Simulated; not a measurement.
**Stack of 1T-CdCl2 under 1T-MgBr2, shifted by a third of the diagonal in a perpendicular field**

What dipole does a perpendicular field induce in the stack of 1T-CdCl2 under 1T-MgBr2, shifted by a third of the diagonal, and does the gap follow? A positive field points along +c.

Calculated with an electronic-structure code; plane-wave DFT, PBE-D3(BJ), built-in PAW.

## (1) Set-up

The cell holds 6 atoms: 2 Cl, 1 Cd, 2 Br and 1 Mg. Cell: a = 3.895 Å, b = 3.895 Å, c = 45.815 Å, α = 90.0°, β = 90.0°, γ = 120.0°. Regions: layer 1: 1T-CdCl2, 3 atoms (2 Cl and 1 Cd); layer 2: 1T-MgBr2, 3 atoms (2 Br and 1 Mg). Vacuum lies along c.

## (2) Relaxation

The starting cell is a guess, so the in-plane lattice and the atoms are relaxed first, with the slab cut off from its images along the normal.

Input file input.yaml:

```yaml
crystal:
  lattice:
    - [3.895, 0.0, 0.0]
    - [-1.9475, 3.3731689477, 0.0]
    - [0.0, 0.0, 45.8150667475]
  atoms:
    - { symbol: Cl, position: [0.6666666667, 0.3333333333, 0.419076111] }
    - { symbol: Cd, position: [0.0, 0.0, 0.4385986668] }
    - { symbol: Cl, position: [0.3333333333, 0.6666666667, 0.4581212224] }
    - { symbol: Br, position: [0.0, 0.0, 0.5268758969] }
    - { symbol: Mg, position: [0.3333333333, 0.6666666667, 0.5538998929] }
    - { symbol: Br, position: [0.6666666667, 0.3333333333, 0.580923889] }
  periodic: [true, true, false]
kpoints:
  mp_grid: { grid: [12, 12, 1] }
hamiltonian:
  xc: pbe
  dispersion: d3bj
scf:
  occupations: { method: fermi_dirac, width: 0.05 }
  convergence: { dr2_threshold: 1.0e-09 }
relax:
  f_tol: 0.004
  max_steps: 90
  cell: {}
output:
  write_potential: true
  write_density: true
  volumetric_format: npy
```

Launch:

```sh
dft run input.yaml --threads 2 --pin off --max-ram 3072MiB --backend cpu --events-out ev --progress --plain --runs-dir out
```

Numbers of over 12 decimals in the logs are rounded to 6 here.

The program printed:

```text
Warning: relax.cell: scf.convergence.dr2_threshold = 1e-9 eV is looser than the 1.9783401431e-10 eV advised for a relaxation that steers and ends on the stress (1e-10 eV for each atom of the cell: 6, times the square of relax.cell.stress_2d_tol = 0.05 N/m over 17.4 Å (the atoms' height at the walk's start and 5 Å past either face), 2.871e-2 GPa, over a crystal's default 0.05). What an SCF threshold leaves in a stress goes as its square root, and in the free energy as the threshold itself, and one threshold admits the most on a small cell: [figures from the program's tests cut] Set scf.convergence.dr2_threshold to 1.9783401431e-10 eV or tighter. [rest of the remark cut]
Engine: dft, x86_64-unknown-linux-gnu
Pseudopotentials: kind: paw
Pseudopotential: Cl, paw, valence charge 7, recommended cutoff 420 eV (normal), Cl.paw
Pseudopotential: Cd, paw, valence charge 20, recommended cutoff 420 eV (normal), Cd.paw
Pseudopotential: Br, paw, valence charge 7, recommended cutoff 420 eV (normal), Br.paw
Pseudopotential: Mg, paw, valence charge 10, recommended cutoff 420 eV (normal), Mg.paw
Functional definition: PBE
  parameter kappa = 0.804
  parameter beta = 0.066725
  exchange = pbe_x(kappa = kappa, mu = beta*pi^2/3)
  correlation = pbe_c(beta = beta)
Crystal: 6 atoms, lattice volume = 601.941 Å³
Basis set: ecut = 420 eV, 11877 PW (Γ), exchange–correlation on 54×54×640 points (8 copies of the dense FFT grid, shifted against one another)
Bands: 35, of which v1, the nominal top of the filled ones, is band 29 counted from 1 (28 counted from 0)
Symmetry: 6 space group operations
Space group: P3m1 (ITA 156), of the structure as read, at distance tolerance 8.4e-5 Å
k-points: 19 of 144 (time reversal used)
Non-local potential: Cl, projectors of the file, l = 0: 2, l = 1: 2, l = 2: 2
Non-local potential: Cd, projectors of the file, l = 0: 3, l = 1: 2, l = 2: 2, l = 3: 1
Non-local potential: Br, projectors of the file, l = 0: 2, l = 1: 2, l = 2: 2
Non-local potential: Mg, projectors of the file, l = 0: 3, l = 1: 2, l = 2: 1
PAW form: soft (Blöchl's): semilocal exchange-correlation on the pseudo side does not see the compensation charge
PAW one-centre angular grid: Cl, 110 points (default); XC on 64 Gauss nodes
PAW one-centre angular grid: Cd, 590 points (default); XC on 64 Gauss nodes
PAW one-centre angular grid: Br, 110 points (default); XC on 64 Gauss nodes
PAW one-centre angular grid: Mg, 110 points (default); XC on 64 Gauss nodes
Initial density: superposition of atomic densities (neutral atoms: chi_scale 0, normalization atom), corrected by the library's trained network
Initial wavefunctions: pseudopotential atomic-orbital guess
Functional: x = pbe(κ = 0.804, μ = 0.219515), c = pbe(β = 0.066725)
SCF iter   1: F=—  HF=-17910.296392 eV  |F-HF|=—  |Δ(HF+E_count)|=         —  Δρ=5.98e-4  dr2=5.79e-3  ethr=1.77e-3  ⟨swp⟩=20.1  Hψ=5747  notcnv=0
preconditioner: auto → Resta (q_TF=auto, 1.847 Å⁻¹)  ε∞=1.6  [insulator: Δε(μ)=3.940 eV  Ē_g=12.247 eV  σ=0.050 eV  W_gap=1.00  n_scr=26 (ndim 8)  ℏωp=9.8 eV  f_vac=0.760  D(μ)=0.00/eV (n_scr^D=0)  ε∞_Penn≈1.6  vacuum switching on, ρ_ref=1.1e-2 e/Å³]
SCF iter   2: F=—  HF=-17910.296025 eV  |F-HF|=—  |Δ(HF+E_count)|=   3.67e-4  Δρ=3.12e-4  dr2=7.82e-4  ethr=9.98e-6  ⟨swp⟩=3.7  Hψ=2010  notcnv=0  defer=33
SCF iter   3: F=—  HF=-17910.296018 eV  |F-HF|=—  |Δ(HF+E_count)|=   6.55e-6  Δρ=1.40e-4  dr2=1.40e-4  ethr=1.35e-6  ⟨swp⟩=3.1  Hψ=1181  notcnv=0  defer=33
SCF iter   4: F=—  HF=-17910.296129 eV  |F-HF|=—  |Δ(HF+E_count)|=   1.11e-4  Δρ=3.86e-5  dr2=1.26e-5  ethr=2.41e-7  ⟨swp⟩=3.2  Hψ=1353  notcnv=0  defer=33
SCF iter   5: F=—  HF=-17910.296133 eV  |F-HF|=—  |Δ(HF+E_count)|=   3.47e-6  Δρ=1.33e-5  dr2=1.04e-6  ethr=2.18e-8  ⟨swp⟩=2.9  Hψ=1234  notcnv=0  defer=33
SCF iter   6: F=—  HF=-17910.296219 eV  |F-HF|=—  |Δ(HF+E_count)|=   8.62e-5  Δρ=3.98e-6  dr2=2.27e-7  ethr=1.79e-9  ⟨swp⟩=3.2  Hψ=1430  notcnv=0  defer=33
SCF iter   7: F=—  HF=-17910.296219 eV  |F-HF|=—  |Δ(HF+E_count)|=   4.49e-8  Δρ=1.55e-6  dr2=1.95e-8  ethr=3.92e-10  ⟨swp⟩=2.4  Hψ=1088  notcnv=0  defer=33
SCF iter   8: F=—  HF=-17910.296219 eV  |F-HF|=—  |Δ(HF+E_count)|=   4.31e-8  Δρ=4.95e-7  dr2=1.46e-9  ethr=3.37e-11  ⟨swp⟩=3.5  Hψ=1500  notcnv=0  defer=33
SCF iter   9: F=-17910.296219 eV  HF=-17910.296219 eV  |F-HF|=5.75e-10  |Δ(HF+E_count)|=   8.86e-9  Δρ=1.50e-7  dr2=1.02e-10  ethr=1.72e-12  ⟨swp⟩=11.7  Hψ=5257  notcnv=0
SCF 1 converged in 9 iterations: F = -17910.296219 eV  dr2 = 1.02e-10
  greatest PAW one-centre occupation: 1.000 electrons in one spin orbital (limit 2), on the Cd atom at site 1 (counted from 0), in its partial waves of l = 0
relax step   1: F+E_penalty+E_count = -17910.29621909 eV  Δ(F+E_penalty+E_count) = +0.000e0 eV  max|allowed force component| = 4.061e0 eV/Å  Δτ_max = 0.0000 Å  P = +17.102 N/m  Ω = 601.941 Å³  fix = [c, alpha, beta]  reactions: c +0.000 N/m  (9 SCF iters, accepted)
Crystal: 6 atoms, lattice volume = 611.814 Å³
Basis set: ecut = 420 eV, 12117 PW (Γ), exchange–correlation on 54×54×640 points (8 copies of the dense FFT grid, shifted against one another)
Initial density: handed on by an earlier stage of this run
Initial wavefunctions: those handed on with the density
iter 1 solved again at ethr=1.13e-4 eV; its pass at ethr=3.10e-3 eV (dr2=6.58e-2 eV) is discarded
SCF iter   1: F=—  HF=-17911.903375 eV  |F-HF|=—  |Δ(HF+E_count)|=         —  Δρ=3.02e-3  dr2=6.54e-2  ethr=1.13e-4  ⟨swp⟩=3.3  Hψ=5027  notcnv=0
preconditioner: auto → Resta (q_TF=auto, 1.842 Å⁻¹)  ε∞=1.7  [insulator: Δε(μ)=4.053 eV  Ē_g=12.027 eV  σ=0.050 eV  W_gap=1.00  n_scr=26 (ndim 8)  ℏωp=9.7 eV  f_vac=0.755  D(μ)=0.00/eV (n_scr^D=0)  ε∞_Penn≈1.7  vacuum switching on, ρ_ref=1.0e-2 e/Å³]
SCF iter   2: F=—  HF=-17911.885410 eV  |F-HF|=—  |Δ(HF+E_count)|=   1.80e-2  Δρ=1.42e-3  dr2=5.66e-3  ethr=1.13e-4  ⟨swp⟩=3.2  Hψ=1150  notcnv=0
SCF iter   3: F=—  HF=-17911.884563 eV  |F-HF|=—  |Δ(HF+E_count)|=   8.47e-4  Δρ=4.78e-4  dr2=7.06e-4  ethr=9.76e-6  ⟨swp⟩=2.3  Hψ=1123  notcnv=0
SCF iter   4: F=—  HF=-17911.884643 eV  |F-HF|=—  |Δ(HF+E_count)|=   7.98e-5  Δρ=7.55e-5  dr2=4.40e-5  ethr=1.22e-6  ⟨swp⟩=3.4  Hψ=1354  notcnv=0
SCF iter   5: F=—  HF=-17911.884650 eV  |F-HF|=—  |Δ(HF+E_count)|=   6.71e-6  Δρ=3.30e-5  dr2=7.29e-6  ethr=7.59e-8  ⟨swp⟩=2.8  Hψ=1277  notcnv=0
SCF iter   6: F=—  HF=-17911.884649 eV  |F-HF|=—  |Δ(HF+E_count)|=   1.07e-6  Δρ=1.26e-5  dr2=1.44e-6  ethr=1.26e-8  ⟨swp⟩=2.9  Hψ=1174  notcnv=0
[...]
relax step   4: F+E_penalty+E_count = -17912.60448208 eV  Δ(F+E_penalty+E_count) = -1.536e-1 eV  max|allowed force component| = 2.895e-1 eV/Å  Δτ_max = 0.1939 Å  P = -0.392 N/m  Ω = 610.710 Å³  energy of the carried Pulay correction = -2.937e-4 eV  fix = [c, alpha, beta]  reactions: c -0.000 N/m  (9 SCF iters, accepted)
[...]
relax step   5: F+E_penalty+E_count = -17912.66944601 eV  Δ(F+E_penalty+E_count) = -6.496e-2 eV  max|allowed force component| = 7.763e-2 eV/Å  Δτ_max = 0.1925 Å  P = -0.867 N/m  Ω = 603.464 Å³  energy of the carried Pulay correction = -5.131e-5 eV  fix = [c, alpha, beta]  reactions: c -0.000 N/m  (10 SCF iters, accepted)
[...]
relax step   6: F+E_penalty+E_count = -17912.69157998 eV  Δ(F+E_penalty+E_count) = -2.213e-2 eV  max|allowed force component| = 1.134e-1 eV/Å  Δτ_max = 0.1540 Å  P = -0.729 N/m  Ω = 589.416 Å³  energy of the carried Pulay correction = +4.270e-4 eV  fix = [c, alpha, beta]  reactions: c -0.000 N/m  (9 SCF iters, accepted)
[...]
relax step   7: F+E_penalty+E_count = -17912.69530922 eV  Δ(F+E_penalty+E_count) = -3.729e-3 eV  max|allowed force component| = 1.067e-1 eV/Å  Δτ_max = 0.1034 Å  P = +0.458 N/m  Ω = 582.229 Å³  energy of the carried Pulay correction = +6.760e-4 eV  fix = [c, alpha, beta]  reactions: c +0.000 N/m  (9 SCF iters, accepted)
[...]
relax step   8: F+E_penalty+E_count = -17912.69851413 eV  Δ(F+E_penalty+E_count) = -3.205e-3 eV  max|allowed force component| = 5.860e-3 eV/Å  Δτ_max = 0.0342 Å  P = +0.003 N/m  Ω = 583.626 Å³  energy of the carried Pulay correction = +6.274e-4 eV  fix = [c, alpha, beta]  reactions: c +0.000 N/m  (8 SCF iters, accepted)
[...]
relax step   9: F+E_penalty+E_count = -17912.69853693 eV  Δ(F+E_penalty+E_count) = -2.280e-5 eV  max|allowed force component| = 1.978e-3 eV/Å  Δτ_max = 0.0063 Å  P = -0.017 N/m  Ω = 583.890 Å³  energy of the carried Pulay correction = +6.182e-4 eV  fix = [c, alpha, beta]  reactions: c -0.000 N/m  (7 SCF iters, accepted)
Initial wavefunctions: pseudopotential atomic-orbital guess (no wavefunctions were taken with the density)
iter 1 solved again at ethr=2.35e-6 eV; its pass at ethr=3.10e-3 eV (dr2=1.36e-3 eV) is discarded
SCF iter   1: F=—  HF=-17912.697885 eV  |F-HF|=—  |Δ(HF+E_count)|=         —  Δρ=2.17e-5  dr2=4.68e-7  ethr=2.35e-6  ⟨swp⟩=4.5  Hψ=7548  notcnv=0
eigensolver tolerance schedule: the retry pair's looser diagonalisation over-reported the residual by 2912.86 of it (diagonalisation noise at an unbounded share of the residual, at the tolerance the schedule requests for it); recorded, not acted on — ethr = c·dr2/N_el stays at c = 1.0e-1
SCF iter   2: F=—  HF=-17912.697986 eV  |F-HF|=—  |Δ(HF+E_count)|=   1.00e-4  Δρ=1.00e-5  dr2=1.23e-7  ethr=8.06e-10  ⟨swp⟩=4.9  Hψ=2300  notcnv=0
SCF iter   3: F=—  HF=-17912.697986 eV  |F-HF|=—  |Δ(HF+E_count)|=   1.27e-7  Δρ=3.05e-6  dr2=1.26e-8  ethr=2.11e-10  ⟨swp⟩=2.2  Hψ=1124  notcnv=0
SCF iter   4: F=—  HF=-17912.697986 eV  |F-HF|=—  |Δ(HF+E_count)|=   1.15e-8  Δρ=4.42e-7  dr2=1.03e-9  ethr=2.18e-11  ⟨swp⟩=3.0  Hψ=1536  notcnv=0
SCF iter   5: F=-17912.697986 eV  HF=-17912.697986 eV  |F-HF|=1.96e-10  |Δ(HF+E_count)|=  5.46e-11  Δρ=1.77e-7  dr2=7.45e-11  ethr=1.72e-12  ⟨swp⟩=18.6  Hψ=5659  notcnv=0
SCF 10 converged in 5 iterations: F = -17912.697986 eV  dr2 = 7.45e-11
relax step  10: F+E_penalty+E_count = -17912.69798580 eV  Δ(F+E_penalty+E_count) = +5.511e-4 eV  max|allowed force component| = 1.965e-3 eV/Å  Δτ_max = 0.0000 Å  P = -0.019 N/m  Ω = 583.890 Å³  fix = [c, alpha, beta]  reactions: c -0.000 N/m  stress off target by 1.92e-2 N/m on what of the cell is left free  SCF on the basis re-selected at this cell (its energy is not comparable with the rows above)  (5 SCF iters)
basis re-selected at this cell: Δ(F+E_penalty+E_count) = +5.511e-4 eV, ΔP = -0.002 N/m vs the last step (what re-selecting the basis moved, of the pressure what is left beyond the Pulay correction that the steps carried, after the strain that the cell walked since its last selection, with what the two solves' SCF thresholds leave and, on support functions, any second-order correction that the steps lacked; it is no m [...]
WARN: The output density's exchange-correlation potential varies sharply where the density is thin. Do not read a vacuum level from v_tot or v_xc, or from such a field of the output density. On a cell that repeats whose density bears no net charge and no dipole along the vacuum's axis use v_es (v_loc + v_h of the components); under efield.dipole_correction with no amplitude use v_es + v_field, which holds any externa [...]
SCF converged after 5 iterations
Free energy (F): -17912.697986 eV
Harris-Foulkes:  -17912.697986 eV  (|F-HF|=1.96e-10)
Internal energy: -17912.697986 eV  (E = F + TS)
E sigma→0 (E₀):  -17912.697986 eV
Fermi energy:    -5.622742 eV
--- Per-component energies (eV) ---
  E_band       = -1607.061965
  E_kinetic    = 1170.460095
  E_local      = -192967.799668  (includes V_loc(G=0)·N_el)
  E_nonlocal   = 328.620479
  E_hartree    = 95580.305452
  E_xc         = -948.798708
  E_vxc        = -709.933676  (∫ρ·V_xc dr)
  E_paw        = -10189.870789  (= ΣΔE_a)
  E_vpaw       = -589.019840  (= ΣTr[D̂ρ^β])
  E_aug_tail   = 0.000187  (compensation charges beyond the density's cutoff)
  E_ewald      = 89115.677898
  E_disp       = -1.292930  (pairwise vdW)
  E_smearing   = -0.000000  (= −TS)
  E_closure    = -0.000000  (closes the sum)
  Σ components = -17912.697986   (vs F -17912.697986, Δ=0.00e0)
--- Forces (eV/Å), atoms counted from 1 ---
  atom   1  Cl     0.00000000    -0.00000000     0.00112757
  atom   2  Cd     0.00000000    -0.00000000     0.00053303
  atom   3  Cl     0.00000000     0.00000000    -0.00048346
  atom   4  Br     0.00000000    -0.00000000     0.00091512
  atom   5  Mg     0.00000000     0.00000000    -0.00196517
  atom   6  Br    -0.00000000     0.00000000    -0.00012768
  max |Σ_I F_I| component: 5.85e-7 eV/Å
--- 2D stress c σ (N/m, compression-positive) ---
       -0.019247      -0.000000       0.000000
        0.000000      -0.019247       0.000000
        0.000000       0.000000      -0.000000
  P = ½ c Tr σ = -0.0192 N/m
--- Band table (eV; the first three rows and the last of 19) ---
  k-point 0: bands = [... 25 lower, -7.6990, -7.6990, -7.3792, -7.3792, -3.9663, -2.3809, -1.6515 (-1.6515°), -1.2790 (-1.2790°), ... 2 higher]
  k-point 1: bands = [... 25 lower, -7.7662, -7.6839, -7.5755, -7.3994, -3.7774, -2.1248, -1.4134 (-1.4134°), -0.9932 (-0.9932°), ... 2 higher]
  k-point 2: bands = [... 25 lower, -8.0303, -7.9235, -7.6440, -7.4674, -3.3655, -1.5825 (-1.5825°), -0.8926 (-0.8926°), -0.4750 (-0.4750°), ... 2 higher]
  k-point 18: bands = [... 25 lower, -8.2986, -8.2750, -8.0127, -7.9941, -2.6201, -0.9726, 0.3146, 0.5128, ... 2 higher]
  ° read free of the cell's end (the report's vacuum.weakly_bound_levels)
--- Relaxed structure (9 steps of the walk, 9 accepted, 1 SCFs on fresh bases) ---
  F+E_penalty+E_count = -17912.69798580 eV   max|allowed force component| = 1.965e-3 eV/Å   (the final SCF, on the basis selected at the relaxed cell)
  cell:  # Å, volume = 583.8899 Å³
    - [3.836154, -4.355488742175871e-18, 0]
    - [-1.918077, 3.322207, 0]
    - [0, 0, 45.8150667475]
  atoms:
    - { symbol: Cl, position: [0.666667, 0.333333, 0.397652] }
    - { symbol: Cd, position: [7.871966174068213e-18, 0, 0.429557] }
    - { symbol: Cl, position: [0.333333, 0.666667, 0.461298] }
    - { symbol: Br, position: [-2.7819020207501757e-18, 0, 0.530071] }
    - { symbol: Mg, position: [0.333333, 0.666667, 0.562963] }
    - { symbol: Br, position: [0.666667, 0.333333, 0.595955] }
```

Wall time 7.2 min (2 threads of Intel Xeon at 2.50GHz (Skylake/Cascade Lake), shared host); peak memory 0.93 GiB.

The steps of the relaxation:

| step | energy less that of the first step (eV) | largest force component (eV/Å) | volume (Å³) |
| --- | --- | --- | --- |
| 1 | 0.0000 | 4.0613 | 601.94 |
| 2 | -1.5885 | 2.1629 | 611.81 |
| 3 | -2.1547 | 0.9020 | 612.86 |
| 4 | -2.3083 | 0.2895 | 610.71 |
| 5 | -2.3732 | 0.0776 | 603.46 |
| 6 | -2.3954 | 0.1134 | 589.42 |
| 7 | -2.3991 | 0.1067 | 582.23 |
| 8 | -2.4023 | 0.0059 | 583.63 |
| 9 | -2.4023 | 0.0020 | 583.89 |
| 10* | -2.4018 | 0.0020 | 583.89 |

Relaxation steps marked * repeat the geometry before them on a plane-wave basis chosen anew for their cell, so energy and pressure can jump there.

Forces are held to the 6 operations that the run works with; a distortion that breaks them can't arise in this run.

| cell as run | before | after | change |
| --- | --- | --- | --- |
| a (Å) | 3.895 | 3.836 | -1.5 % |
| b (Å) | 3.895 | 3.836 | -1.5 % |

The atoms that moved most (Å, along periodic axes as changes of fractional coordinates times the final cell, across vacuum about the mean position):

| atom | dx | dy | dz | length |
| --- | --- | --- | --- | --- |
| Cl1 | 0.000 | 0.000 | -0.982 | 0.982 |
| Br6 | 0.000 | 0.000 | 0.689 | 0.689 |
| Mg5 | 0.000 | 0.000 | 0.415 | 0.415 |
| Cd2 | 0.000 | 0.000 | -0.414 | 0.414 |
| Br4 | 0.000 | 0.000 | 0.146 | 0.146 |
| Cl3 | 0.000 | 0.000 | 0.146 | 0.146 |

Final coordinates:

```xyz
6
Lattice="3.8362 0.0000 0.0000 -1.9181 3.3222 0.0000 0.0000 0.0000 45.8151" Properties=species:S:1:pos:R:3
Cl    1.9181    1.1074   18.2185
Cd    0.0000    0.0000   19.6802
Cl    0.0000    2.2148   21.1344
Br    0.0000    0.0000   24.2853
Mg    0.0000    2.2148   25.7922
Br    1.9181    1.1074   27.3037
```

This step gave:

* gap on the k-mesh: 3.413 eV

The lattice constant a goes from 3.895 to 3.836 Å.

[end of part 1 of 2]

[Logs are printed without paths, hosts, clocks, repeated set-up lines and the standing remarks that a program may print on its own settings, such as how far it seeks lower states.]

[Hosts, paths, dates, database ids (printed as entryN), source tags and the programs' standing remarks are cut or masked in the printed files.]

[Maps of the electrostatic potential energy from the program leave out the sawtooth potential of an applied field or a dipole correction, so their vacuum need not be flat; planar profiles and work functions include it.]
